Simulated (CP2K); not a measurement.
The F K edge of fluorocyclopropane was computed by TDDFT (CP2K XAS_TDP, aug-cc-pVDZ, TDA) at these levels: PBE, PBEh(45%) and PBEh(45%) + GW2X. The first three lines of F1 (bonded to C) with a strength over 0.0015, energy in eV and strength:

```
run           first          second           third
  1  689.06 (0.033)  690.27 (0.002)  690.85 (0.002)
  2  661.48 (0.006)  662.71 (0.002)  663.46 (0.002)
  3  682.75 (0.033)  683.96 (0.002)  684.54 (0.002)
```

Question: Which run is which?

Run 1: PBEh(45%) + GW2X (45 % exact exchange). Run 2: PBE (0 % exact exchange). Run 3: PBEh(45%) (45 % exact exchange). Self-interaction lifts the core level, so the uncorrected lines rise with the share of exact exchange. The GW2X run keeps the spacings of its parent: 1.21 eV between the first two lines in run 1, 1.21 eV in run 3. Its shift is +6.31 eV, since the Kohn–Sham level at this share of exchange lies that far above the quasiparticle level.

Measured cost of the runs behind these results (CP2K, core-level spectrum, C3H5F, 9 atoms, basis aug-cc-pVDZ), all on 2 threads of Arm Neoverse V1, shared host:

| level | runs | wall time |
| --- | --- | --- |
| PBEh(45%), all-electron | 2 | 12 to 13 s each |
| PBE, all-electron | 1 | 21 s |

[Banner, clock and machine lines of the logs are left out without a mark of their own.]

[Logs are printed without paths, hosts, clocks, repeated set-up lines and the standing remarks that a program may print on its own settings, such as how far it seeks lower states.]

[Hosts, paths, dates, database ids (printed as entryN), source tags and the programs' standing remarks are cut or masked in the printed files.]
